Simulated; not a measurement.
# Photoemission of amorphous Al2O3, part 5 of 6

How wide do site differences make the core lines of amorphous Al2O3?

DFT, r2SCAN, plane-wave PAW, default files, scalar-relativistic.

So far. Step 5 (Dynamics at 300 K): Beyond half the shortest lattice vector, 3.4 Å, g(r) counts periodic images.

## 7. Valence states

The base run gives the projected DOS, from which the spectra are built.

input.yaml reads:

```yaml
crystal:
  lattice:
    - [6.8943445962, 0.0, 0.0]
    - [0.0, 6.8943445962, 0.0]
    - [0.0, 0.0, 6.8943445962]
  atoms:
    - { symbol: Al, position: [0.9326904219, 0.773119771, 0.4103610143] }
    - { symbol: Al, position: [0.3181024471, 0.2401700844, 0.1108131019] }
    - { symbol: Al, position: [1.1646209263, 0.8694748308, 0.12547088] }
    - { symbol: Al, position: [0.5260092763, 1.1884494525, 0.7056505928] }
    - { symbol: Al, position: [0.8622641283, 0.2904145238, 0.4705635898] }
    - { symbol: Al, position: [0.4021821802, 0.5594894345, 0.901036083] }
    - { symbol: Al, position: [0.749238806, 0.6151224098, 0.1496007039] }
    - { symbol: Al, position: [0.9848031192, 0.5716965144, 0.8123934496] }
    - { symbol: Al, position: [0.4033230758, 0.6228297899, 0.4108718148] }
    - { symbol: Al, position: [0.914889831, 0.2062286222, -0.0987343961] }
    - { symbol: Al, position: [0.632793738, 0.8160835092, 0.7429403928] }
    - { symbol: Al, position: [0.5892959718, 0.0072390048, 0.3742722154] }
    - { symbol: O, position: [0.8571009349, 0.0381297723, 0.4142378247] }
    - { symbol: O, position: [0.0039939345, 0.3353361532, 0.6861121121] }
    - { symbol: O, position: [0.1939860324, 0.7684301093, 0.3713529446] }
    - { symbol: O, position: [0.3830780786, 0.4650580321, 0.2028147388] }
    - { symbol: O, position: [0.9179282286, 0.8039514329, 0.1390383902] }
    - { symbol: O, position: [0.4654887566, 0.5969478704, 0.6550954398] }
    - { symbol: O, position: [0.5861239272, 0.7135672931, -0.0282736658] }
    - { symbol: O, position: [0.8687110403, 0.7375087708, 0.6650248358] }
    - { symbol: O, position: [0.6229818435, 0.7458442674, 0.3465276397] }
    - { symbol: O, position: [0.60189761, 0.2739132985, 0.4796040852] }
    - { symbol: O, position: [0.1859382925, 0.6879441831, -0.0765866491] }
    - { symbol: O, position: [0.8962175639, 0.5019494429, 0.343680727] }
    - { symbol: O, position: [0.7176168916, 1.0706151338, 0.8349632212] }
    - { symbol: O, position: [1.0979197169, 1.1212193689, 0.0511935789] }
    - { symbol: O, position: [0.4114382963, 0.0251404373, 0.1904374019] }
    - { symbol: O, position: [0.4669715386, 0.963636671, 0.6068683892] }
    - { symbol: O, position: [0.3863766356, 0.3055645539, -0.1254065827] }
    - { symbol: O, position: [0.8357816581, 0.4381791083, -0.0221630084] }
kpoints:
  mp_grid: { grid: [2, 2, 2] }
scf:
  occupations: { method: fermi_dirac, width: 0.03 }
  n_extra_bands: 23
hamiltonian:
  xc: r2scan
  pseudopotentials: { kind: paw }
output:
  forces: true
  stress: true
  efg: { contact_densities: true }
  dos:
    projected:
      site_lists:
        Al: [0, 1, 2, 3, 4, 5, 6, 7, 8, 9, 10, 11]
        O: [12, 13, 14, 15, 16, 17, 18, 19, 20, 21, 22, 23, 24, 25, 26, 27, 28, 29]
    de: 0.05
    e_range: [-30, 12]
    method: { smearing: { sigma: 0.15, scheme: gaussian } }
  write_density: true
  write_potential: true
  elf: true
  volumetric_format: npy
```

On the command line:

```console
dft run input.yaml --threads 3 --pin off --max-ram 8192MiB --backend cpu --events-out ev --progress --plain --runs-dir out
```

Numbers of over 12 decimals in the logs are rounded to 6 here.

What it wrote:

```text
[...]
Crystal: 30 atoms, lattice volume = 327.702 Å³
Basis set: ecut = 500 eV, 8385 PW (Γ), exchange–correlation on 216×216×216 points (64 copies of the dense FFT grid, shifted against one another)
Bands: 95, of which v1, the nominal top of the filled ones, is band 72 counted from 1 (71 counted from 0)
Symmetry: 1 space group operations
[...]
k-points: 8
[...]
SCF iter   1: F=—  HF=-16762.480855 eV  |F-HF|=—  |Δ(HF+E_count)|=         —  Δρ=8.23e-3  dr2=2.46e-1  dr2_τ=2.04e0  ethr=1.77e-3  ⟨swp⟩=6.1  Hψ=3420  notcnv=0  defer=72
[...]
SCF iter   8: F=-16763.658443 eV  HF=-16763.658443 eV  |F-HF|=2.73e-8  |Δ(HF+E_count)|=   1.28e-7  Δρ=3.10e-6  dr2=5.38e-8  dr2_τ=2.40e-9  ethr=6.94e-11  ⟨swp⟩=17.5  Hψ=6481  notcnv=0
SCF 1 converged in 8 iterations: F = -16763.658443 eV  dr2 = 5.38e-8
[...]
SCF converged after 8 iterations
Free energy (F): -16763.658443 eV
[...]
Internal energy: -16763.658443 eV  (E = F + TS)
E sigma→0 (E₀):  -16763.658443 eV
Fermi energy:    6.941748 eV
[...]
--- Forces (eV/Å), atoms counted from 1 ---
  atom   1  Al     0.01521583     0.00600554     0.00623331
  atom   2  Al     0.03188033    -0.02409178     0.02445582
  atom   3  Al     0.00017978    -0.01698114     0.01371140
  atom   4  Al    -0.00003105    -0.01760127     0.01072328
  atom   5  Al    -0.01742228    -0.02247189     0.00601640
  atom   6  Al     0.01370763     0.00277703    -0.01725368
  atom   7  Al    -0.02298041    -0.00645879    -0.03725513
  atom   8  Al    -0.01626318     0.00804603    -0.01212254
  atom   9  Al    -0.01627179     0.01205016     0.04073272
  atom  10  Al    -0.03407831    -0.01436409    -0.00311646
  atom  11  Al     0.01577708     0.00621538    -0.00201910
  atom  12  Al     0.02466057     0.03704137     0.00385870
  atom  13  O     -0.01246433    -0.00891437    -0.00235288
  atom  14  O      0.02370638     0.01609919     0.01276981
  atom  15  O      0.00875377     0.02438313    -0.00572569
  atom  16  O      0.00439640    -0.04105731    -0.04376467
  atom  17  O      0.02973435     0.02308059    -0.00972198
  atom  18  O     -0.00066956     0.00589152     0.00071571
  atom  19  O     -0.01327029     0.01807902     0.01616967
  atom  20  O      0.00633170    -0.00630798     0.01536231
  atom  21  O     -0.03485211    -0.00749296     0.01435732
  atom  22  O      0.00031634     0.01276933     0.01659156
  atom  23  O      0.00519667    -0.00695397    -0.00189473
  atom  24  O     -0.00534440     0.02033209    -0.00068379
  atom  25  O     -0.00178835     0.00572040     0.00152092
  atom  26  O      0.00129175    -0.01170704     0.00225282
  atom  27  O     -0.00412796    -0.00798633    -0.02304744
  atom  28  O     -0.00100260    -0.01263832    -0.00269471
  atom  29  O     -0.01958792     0.01241121    -0.02669384
  atom  30  O      0.01912729    -0.00582159     0.00288109
  max |Σ_I F_I| component: 1.21e-4 eV/Å
--- Stress (GPa, compression-positive) ---
        5.796081      -1.443584      -3.557019
       -1.443522       3.012384      -3.149854
       -3.557003      -3.149836       7.223663
  P = ⅓ Tr σ = 5.3440 GPa (53.440 kbar)
--- PAW observables at the nuclei: V_zz in 10²¹ V/m², potentials from the cell's mean, atoms counted from 1 ---
  atom   1  Al V_zz =    -1.934939   η = 0.9038   by run symmetry: allowed
            electrostatic potential = -1227.622925 V   contact ρ = 10060.628557 e/Å³
  atom   2  Al V_zz =    +3.480117   η = 0.9650   by run symmetry: allowed
            electrostatic potential = -1228.297207 V   contact ρ = 10062.820761 e/Å³
  atom   3  Al V_zz =    +2.055778   η = 0.4280   by run symmetry: allowed
            electrostatic potential = -1227.141429 V   contact ρ = 10060.974202 e/Å³
  atom   4  Al V_zz =    -3.213780   η = 0.7182   by run symmetry: allowed
            electrostatic potential = -1228.322320 V   contact ρ = 10062.901060 e/Å³
  atom   5  Al V_zz =    -4.002687   η = 0.8551   by run symmetry: allowed
            electrostatic potential = -1228.189837 V   contact ρ = 10062.348110 e/Å³
  atom   6  Al V_zz =    +2.033350   η = 0.7420   by run symmetry: allowed
            electrostatic potential = -1228.528570 V   contact ρ = 10062.278148 e/Å³
  atom   7  Al V_zz =    +2.517259   η = 0.2518   by run symmetry: allowed
            electrostatic potential = -1228.495112 V   contact ρ = 10061.350575 e/Å³
  atom   8  Al V_zz =    +3.621085   η = 0.2102   by run symmetry: allowed
            electrostatic potential = -1227.403888 V   contact ρ = 10062.412861 e/Å³
  atom   9  Al V_zz =    +3.157707   η = 0.9431   by run symmetry: allowed
            electrostatic potential = -1228.046369 V   contact ρ = 10061.978293 e/Å³
  atom  10  Al V_zz =    +3.161530   η = 0.8176   by run symmetry: allowed
            electrostatic potential = -1227.915221 V   contact ρ = 10062.450218 e/Å³
  atom  11  Al V_zz =    -2.411185   η = 0.9114   by run symmetry: allowed
            electrostatic potential = -1227.717689 V   contact ρ = 10061.453445 e/Å³
  atom  12  Al V_zz =    -2.054005   η = 0.9082   by run symmetry: allowed
            electrostatic potential = -1227.788398 V   contact ρ = 10061.410105 e/Å³
  atom  13  O  V_zz =    -5.590923   η = 0.4336   by run symmetry: allowed
            electrostatic potential = -622.321931 V   contact ρ = 2149.726280 e/Å³
  atom  14  O  V_zz =    -4.471962   η = 0.6741   by run symmetry: allowed
            electrostatic potential = -621.444817 V   contact ρ = 2149.710338 e/Å³
  atom  15  O  V_zz =    -7.222885   η = 0.1696   by run symmetry: allowed
            electrostatic potential = -622.404443 V   contact ρ = 2149.160224 e/Å³
  atom  16  O  V_zz =    -4.490915   η = 0.4664   by run symmetry: allowed
            electrostatic potential = -621.914906 V   contact ρ = 2149.812914 e/Å³
  atom  17  O  V_zz =    -5.460000   η = 0.1967   by run symmetry: allowed
            electrostatic potential = -623.526329 V   contact ρ = 2149.335171 e/Å³
  atom  18  O  V_zz =    -4.740225   η = 0.9958   by run symmetry: allowed
            electrostatic potential = -622.782152 V   contact ρ = 2149.363565 e/Å³
  atom  19  O  V_zz =    -4.402222   η = 0.7855   by run symmetry: allowed
            electrostatic potential = -622.506130 V   contact ρ = 2149.185719 e/Å³
  atom  20  O  V_zz =    -6.235652   η = 0.1203   by run symmetry: allowed
            electrostatic potential = -621.692854 V   contact ρ = 2148.811705 e/Å³
  atom  21  O  V_zz =    -5.425319   η = 0.3176   by run symmetry: allowed
            electrostatic potential = -622.328409 V   contact ρ = 2149.109159 e/Å³
  atom  22  O  V_zz =    -4.306422   η = 0.5848   by run symmetry: allowed
            electrostatic potential = -622.292838 V   contact ρ = 2150.431029 e/Å³
  atom  23  O  V_zz =    +6.653812   η = 0.7965   by run symmetry: allowed
            electrostatic potential = -621.577406 V   contact ρ = 2149.117165 e/Å³
  atom  24  O  V_zz =    -5.632112   η = 0.7426   by run symmetry: allowed
            electrostatic potential = -622.878369 V   contact ρ = 2149.459307 e/Å³
  atom  25  O  V_zz =    -4.188712   η = 0.3918   by run symmetry: allowed
            electrostatic potential = -621.997257 V   contact ρ = 2149.459320 e/Å³
  atom  26  O  V_zz =    -4.989705   η = 0.1493   by run symmetry: allowed
            electrostatic potential = -621.516926 V   contact ρ = 2149.119988 e/Å³
  atom  27  O  V_zz =    +4.782934   η = 0.6633   by run symmetry: allowed
            electrostatic potential = -622.071761 V   contact ρ = 2149.668827 e/Å³
  atom  28  O  V_zz =    -4.461271   η = 0.3753   by run symmetry: allowed
            electrostatic potential = -622.447857 V   contact ρ = 2150.054102 e/Å³
  atom  29  O  V_zz =    +3.559417   η = 0.8459   by run symmetry: allowed
            electrostatic potential = -621.438667 V   contact ρ = 2148.887768 e/Å³
  atom  30  O  V_zz =    -4.896667   η = 0.2784   by run symmetry: allowed
            electrostatic potential = -621.835581 V   contact ρ = 2149.358771 e/Å³
--- Band table (eV; the first three rows and the last of 8) ---
  k-point 0: bands = [... 68 lower, 4.1823, 4.3427, 4.7082, 4.9919, 8.8548, 11.6151, 11.8499, 12.1128, ... 19 higher]
  k-point 1: bands = [... 68 lower, 4.3085, 4.3892, 4.7164, 4.9041, 10.0539, 10.2811, 11.8034, 12.2897, ... 19 higher]
  k-point 2: bands = [... 68 lower, 4.2396, 4.3377, 4.4945, 4.9474, 9.9101, 10.7441, 11.7258, 12.0992, ... 19 higher]
  k-point 7: bands = [... 68 lower, 4.2950, 4.4276, 4.5709, 4.9156, 10.8188, 11.2918, 11.4590, 11.9058, ... 19 higher]
```

Wall time 20 s (3 threads of Intel Xeon at 2.80GHz (Skylake/Cascade Lake), shared host); peak memory 1.6 GiB.

A gap read on the k-mesh alone can miss the band edges.

This step gave:

- pressure: 5.344 GPa
- gap on the k-mesh: 3.844 eV
- zero of energy: valence-band maximum
- share of occupied states in no projected shell: 0.0083 of the occupied states in the window

The DOS has structure finer than the step of the table below, so its rows give means over 2 eV, whole bins alone (the curve runs from -22.3 to 10.8 eV). Peaks (eV: height): total -18.5: 21.5, -4.8: 18.1, -3.9: 18.8, -2.0: 22.6; O 2p -3.9: 16.0, -2.0: 21.2; Al 3p 7.6: 5.02, 8.9: 5.30, 9.6: 4.92, 10.6: 5.34; Al 3s 8.9: 1.84, 9.6: 1.98, 10.0: 1.96, 10.6: 3.00; O 2s -19.1: 12.0, -18.5: 17.1, -17.7: 12.0.

Table of DOS by E, zero at the valence-band maximum; means over each step; values in states/eV/cell:

```csv
E (eV),total,O 2p,Al 3p,Al 3s,O 2s
-20,7.09,0.0592,1.29,0.714,5.01
-18,10.9,0.0622,1.69,0.280,8.84
-16,0.00141,0,1.7e-4,2.0e-5,0.00121
-14,0,0,0,0,0
-12,0,0,0,0,0
-10,0,0,0,0,0
-8,0.617,0.470,0.0397,0.0961,0.00819
-6,11.8,9.17,1.15,1.17,0.272
-4,17.2,14.6,1.81,0.339,0.305
-2,19.6,18.3,0.730,0.116,0.159
0,4.73,4.55,0.0747,0.0105,0.0342
2,0,0,0,0,0
4,0.319,0.0290,0.0899,0.114,0.0690
6,3.25,0.462,1.53,0.519,0.475
8,7.72,0.928,3.99,1.09,0.755
```

Sums over each group's atoms; a table of it gives point samples, which can step over narrow peaks. DOS of the group against E, zero at the valence-band maximum; values in states/eV:

```csv
E (eV),O: O 2p,Al: Al 3p,Al: Al 3s,O: O 2s
-22,0,0,0,0
-20,0.0779,1.39,1.19,5.29
-18,0.0499,1.41,0.185,8.12
-16,0,0,0,0
-14,0,0,0,0
-12,0,0,0,0
-10,0,0,0,0
-8,0,0,0,0
-6,8.93,0.961,1.31,0.289
-4,15.0,1.89,0.327,0.292
-2,20.1,0.690,0.111,0.177
0,4.41,0.0516,0.00952,0.0351
2,0,0,0,0
4,0.00794,0.0434,0.238,0.107
6,0.356,1.08,0.424,0.404
8,0.818,3.47,0.974,0.617
10,1.02,4.34,1.72,0.711
```

Simulated valence spectra by photon energy, shown to 13 eV, since a deeper line would dwarf them at some energies; the 100 % can be that line's tail at the edge; this run's widths, added to any smearing of the DOS itself: Gaussian 0.45 eV, Lorentzian 0.05 eV plus 0.05 an eV of depth. The intensity by binding energy, zero at the valence-band maximum; values in % of the maximum within 13 eV:

```csv
binding energy (eV),21.2 eV,60 eV,100 eV,1486.7 eV,5414.7 eV
-1,1.17,1.21,1.24,2.25,1.90
0,22.5,22.5,22.5,18.9,8.95
1,67.4,67.3,67.2,54.7,24.6
2,99.5,99.5,99.4,84.2,40.2
3,87.0,87.5,87.8,85.4,48.7
4,71.7,72.7,73.6,88.1,60.8
5,61.7,63.2,64.5,98.9,81.6
6,44.7,45.9,47.0,95.9,98.2
7,24.6,25.2,25.8,57.8,63.0
8,2.79,2.96,3.12,9.26,9.77
9,1.11,1.27,1.42,6.53,6.91
10,0.644,0.833,1.01,6.73,7.20
11,0.431,0.666,0.883,7.92,8.55
12,-,0.620,0.905,10.1,10.9
```

Maxima picked by a test of local sharpness, so broad peaks and shoulders can be missing; peaks within 0.45 eV of a curve's cut are left out. Valence peaks, by row:

```csv
photon energy (eV),binding energy (eV),height (% of the maximum within 13 eV),main shell,its share (%)
21.2,2.119,100,O 2p,99.9
60,18.62,26.11,O 2s,93.75
60,2.119,100,O 2p,98.98
100,18.62,50.11,O 2s,95.47
100,2.119,100,O 2p,98.2
1487,18.62,819.5,O 2s,97.55
1487,6.019,95.95,Al 3s,41.73
1487,4.819,100,O 2p,39.79
1487,3.069,85.47,O 2p,61.29
1487,2.369,86.52,O 2p,69.14
5415,18.62,895.5,O 2s,97.19
5415,6.219,100,Al 3s,66.24
```

Shapes are the site's partial DOS without matrix elements, which overweights lines from ligand s bands. The intensity by emission energy less the core level's binding energy, zero at the valence-band maximum; read off at these points; 7 of 9 lines; values in % of the unpolarised maximum:

```csv
emission energy less the core level's binding energy (eV),Al K-beta,"Al K-beta, E along x","Al K-beta, E along y","Al K-beta, E along z","Al L2,3",O K,"O K, E along x"
-22.0,9.06,8.09,10.1,8.95,5.04,0.113,0.116
-21.0,22.4,19.5,25.6,22.2,17.8,0.182,0.195
-20.0,58.8,51.8,67.7,56.7,49.4,0.367,0.412
-19.0,91.1,87.6,95.8,89.8,44.7,0.486,0.515
-18.8,92.1,89.9,94.9,91.6,40.5,0.486,0.509
-18.7,91.7,89.9,93.7,91.5,38.2,0.483,0.503
-18.0,73.0,70.7,74.9,73.4,22.6,0.412,0.417
-17.0,31.3,29.4,33.4,31.2,7.95,0.271,0.264
-16.0,11.5,10.9,12.2,11.4,2.90,0.224,0.219
-15.0,5.93,5.63,6.27,5.88,1.63,0.244,0.238
-14.0,3.84,3.66,4.04,3.80,1.14,0.288,0.281
-13.0,2.88,2.76,3.02,2.85,0.919,0.358,0.348
-12.0,2.45,2.37,2.56,2.43,0.851,0.464,0.449
-11.0,2.38,2.32,2.47,2.34,0.917,0.634,0.612
-10.0,2.67,2.63,2.78,2.61,1.19,0.939,0.902
-9.0,3.67,3.61,3.88,3.53,2.04,1.61,1.54
-8.0,7.49,7.20,8.42,6.84,7.24,4.36,4.08
-7.0,26.7,25.3,31.4,23.3,66.9,24.9,23.2
-6.0,57.7,56.9,60.0,56.1,94.2,46.0,43.0
-5.0,95.4,101,88.8,96.4,51.0,62.8,60.0
-4.7,99.8,105,90.3,104,41.8,67.6,62.7
-4.6,99.9,105,89.5,105,39.3,68.9,63.2
-4.4,98.3,103,86.5,105,34.9,70.9,63.8
-4.0,90.6,94.9,77.3,99.6,28.1,74.0,67.2
-3.0,68.3,73.6,60.5,70.7,18.6,89.2,95.2
-2.0,41.7,44.1,40.1,40.8,10.1,99.5,113
-1.0,19.8,19.7,18.7,21.0,4.63,70.4,66.5
0.0,6.88,7.21,7.10,6.32,1.22,24.6,23.7
1.0,2.43,2.51,2.36,2.42,0.384,2.55,2.52
```

Sums over each group's atoms; left-over states aren't shared out by site. Site centres, by row:

```csv
group,element,shell,occupied states,centre of occupied part (eV),centre up to the window's top (eV)
Al,Al,3s,5.453,-10.58,0.1642
Al,Al,3p,13.54,-10.65,0.6862
O,O,2s,29.26,-17.94,-14.86
O,O,2p,94.44,-3.333,-2.769
```

Window up to 10.8 eV. Shell moments, by row:

```csv
element,shell,occupied states an atom,centre of occupied part (eV),rms width of occupied part (eV),centre up to the window's top (eV),rms width up to the window's top (eV)
Al,3s,0.4544,-10.58,6.79,0.1642,10.65
Al,3p,1.128,-10.65,7.36,0.6862,10.61
O,2s,1.625,-17.94,3.37,-14.86,8.991
O,2p,5.247,-3.333,1.978,-2.769,3.187
```

Shapes are the site's partial DOS without matrix elements, which overweights lines from ligand s bands. Emission peaks, by row:

```csv
line,energy (eV),height (%)
Al K-beta,-18.82,92.23
Al K-beta,-4.619,100
"Al K-beta, E along x",-18.72,90.1
"Al K-beta, E along x",-4.669,105.5
"Al K-beta, E along y",-18.97,95.92
"Al K-beta, E along y",-4.769,90.59
"Al K-beta, E along z",-18.77,91.74
"Al K-beta, E along z",-4.469,105.7
"Al L2,3",-19.67,52.58
"Al L2,3",-6.319,100
O K,-2.119,100
"O K, E along x",-2.119,114
"O K, E along y",-4.069,85.06
"O K, E along y",-2.519,87.5
"O K, E along z",-1.719,104.5
```

Broadened DOS, unweighted empty DOS against E, zero at the valence-band maximum; read off at these points:

E (eV), broadened DOS, unweighted empty DOS (states/eV/cell) and a bar:
```
    -0.94       0.00 
    -0.64       0.00 
    -0.34       0.00 
    -0.04       0.00 
     0.26       0.00 
     0.56       0.00 
     0.86       0.00 
     1.16       0.00 
     1.46       0.00 
     1.76       0.00 
     2.06       0.00 
     2.36       0.00 
     2.66       0.00 
     2.96       0.00 
     3.26       0.02 
     3.56       0.20 #
     3.86       0.42 #
     4.16       0.18 #
     4.46       0.13 
     4.76       0.81 ###
     5.06       1.71 #####
     5.36       2.39 #######
     5.66       3.11 ##########
     5.96       2.73 ########
     6.26       2.76 #########
     6.56       4.21 #############
     6.86       5.26 ################
     7.16       6.28 ###################
     7.46       7.89 #########################
     7.56       7.95 #########################
     7.76       7.42 #######################
     8.06       7.19 ######################
     8.36       7.94 #########################
     8.66       8.47 ##########################
     8.96       8.61 ###########################
     9.26       8.32 ##########################
     9.56       9.41 #############################
     9.86       9.52 ##############################
    10.16       9.66 ##############################
```

Electrostatic potential energy in the bc plane at fractional x = 0.383, with atoms of Al and O within 0.2 Å of it. With pseudopotentials it is smooth inside the atoms' cores, unlike the true potential.

Ten even steps from '_' (-32 eV) to '@' (11 eV), each cell a mean:
```
@@@@@@%%##----##**++++++++##@@@@@@@@@@
@@@@@@@@==____::++++####++##@@@@@@@@@@
@@@@@@%%==____::**++****++##@@@@@@@@@@
@@@@%%%%**::::**%%**++++**%%@@@@@@@@@@
@@@@%%####%%%%@@@@%%####%%@@@@@@@@@@@@
@@@@%%####%%@@@@@@@@##++##@@@@@@@@@@@@
##@@%%####%%@@@@@@@@**==**@@@@@@@@%%++
**@@@@%%%%@@@@@@@@@@%%**##@@@@@@@@##==
%%@@@@@@@@@@@@@@@@%%##****##%%@@@@@@%%
@@@@@@@@@@@@@@@@@@##++++++++##@@@@@@@@
@@@@@@@@@@@@@@@@%%**++**##++**%%@@@@@@
@@@@@@@@@@@@@@@@@@##++**##++**%%@@@@@@
@@@@@@@@@@@@@@@@@@##++++++++##@@@@@@@@
==**%%%%%%%%@@##--::++##**##%%@@@@@@##
____++##****##--____::%%%%@@@@@@@@@@--
____==++++++**--____--@@@@@@@@@@@@%%::
--==**++++++++**====##@@@@@@@@@@@@@@**
@@%%##++++++++##%%%%%%%%%%@@@@@@@@@@@@
@@@@%%**++++##%%%%**++++##%%@@@@@@@@@@
```
Columns run along b (6.9 Å; values clipped at the 3rd and 97th percentile), rows up along c (6.9 Å). Atoms in or near the plane, at fractional coordinates: Al at (0.56, 0.90), Al at (0.62, 0.41), O at (0.47, 0.20), O at (0.03, 0.19), O at (0.31, 0.87).

(Part 5 of 6 ends here.)

[Logs are printed without paths, hosts, clocks, repeated set-up lines and the standing remarks that a program may print on its own settings, such as how far it seeks lower states.]

[Hosts, paths, dates, database ids (printed as entryN), source tags and the programs' standing remarks are cut or masked in the printed files.]

[Maps of the electrostatic potential energy from the program leave out the sawtooth potential of an applied field or a dipole correction, so their vacuum need not be flat; work functions include it.]
